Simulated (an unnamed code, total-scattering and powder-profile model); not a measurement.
**One structure, several PDFs: BaSr2P2**

Space group P-3m1 (no. 164), a = 5.0034 Å, c = 7.9397 Å.

| site | atom | x | y | z |
| --- | --- | --- | --- | --- |
| 1a | Ba | 0 | 0 | 0 |
| 2d | Sr | 1/3 | 2/3 | 0.6482 |
| 2d | P | 1/3 | 2/3 | 0.2446 |

A made-up structure: cell and coordinates come from a PBE relaxation of a made-up starting structure.

Simulated PDF in the usual small-box form: Gaussian pair peaks weighted by bi bj/⟨b⟩² (atomic numbers for X-rays), the baseline −4πρ₀r, resolution damping and a Fourier cut at Qmax. Base settings: X-ray weights (bi = Z), Uiso Ba 0.0073, Sr 0.0069, P 0.0081 Å², Qmax 25 Å⁻¹, Qdamp 0.04 Å⁻¹, Qbroad 0.017 Å⁻¹, δ₂ 1 Å², r up to 8.0 Å.

Maxima of clear prominence from the shortest distance on (24 at most), r in Å (G in Å⁻²): 3.03 (0.5), 4.01 (2.7), 5.00 (3.4), 5.92 (2.9), 6.35 (1.3).

Change: Qmax to 8.

Maxima: 3.94 (1.9), 4.99 (2.0), 6.02 (2.4). Against the base, the maximum at 3.03 Å is no longer clear, the r.m.s. of G beyond 5.6 Å goes from 1.73 to 1.70, the largest change of G is -1.4 Å⁻², at 5.0 Å and the ripple well below the shortest distance goes from 0.00 to 0.05. Qmax sets the resolution: a lower cut widens all peaks alike and adds ripples of period 2π/Qmax.

Change: Qmax to 35.

Maxima: 3.03 (0.5), 4.01 (2.7), 5.00 (3.4), 5.92 (2.9), 6.35 (1.3). Against the base, the maximum nearest 3.03 Å goes from 0.5 to 0.5 Å⁻² (shells may merge or split there), the r.m.s. of G beyond 5.6 Å goes from 1.73 to 1.73 and the largest change of G is -0.0 Å⁻², at 5.1 Å. Qmax sets the resolution: a lower cut widens all peaks alike and adds ripples of period 2π/Qmax.

Change: Qdamp to 0.12.

Maxima: 3.03 (0.5), 4.01 (2.4), 5.00 (2.9), 5.92 (2.3), 6.35 (1.0). Against the base, the maximum nearest 3.03 Å goes from 0.5 to 0.5 Å⁻² (shells may merge or split there), the r.m.s. of G beyond 5.6 Å goes from 1.73 to 1.26 and the largest change of G is -1.1 Å⁻², at 8.0 Å. Qdamp scales G by exp(−(Qdamp r)²/2), so it lowers the near peaks least.

Change: δ₂ to 4.

Maxima: 3.02 (0.8), 3.49 (0.9), 4.02 (3.1), 5.00 (3.7), 5.92 (3.1), 6.35 (1.4). Against the base, the maximum nearest 3.03 Å goes from 0.5 to 0.8 Å⁻² (shells may merge or split there), the r.m.s. of G beyond 5.6 Å goes from 1.73 to 1.76 and the largest change of G is +0.4 Å⁻², at 4.0 Å. δ₂ narrows mostly the nearest peaks, as correlated motion does.

**Question.** One more setting was changed from the base, and the maxima became 3.03 (2.0), 3.52 (0.7), 4.01 (0.7), 4.99 (3.1), 5.92 (3.4), 6.89 (0.5). Which, and how?

Against the base, the maximum nearest 3.03 Å goes from 0.5 to 2.0 Å⁻² (shells may merge or split there), the r.m.s. of G beyond 5.6 Å goes from 1.73 to 1.58 and the largest change of G is -2.0 Å⁻², at 4.0 Å. The change: the radiation to neutrons. Distances stay, weights change with bi bj.

Measured cost of a run of the study that this comes from (unnamed code, cell relaxation, PBE, BaSr2P2, 5 atoms, k-mesh 6×6×3, cutoff 420 eV): 8.5 s on 4 threads of Arm Neoverse V2, shared host.

[A formula made up here can match a known compound.]
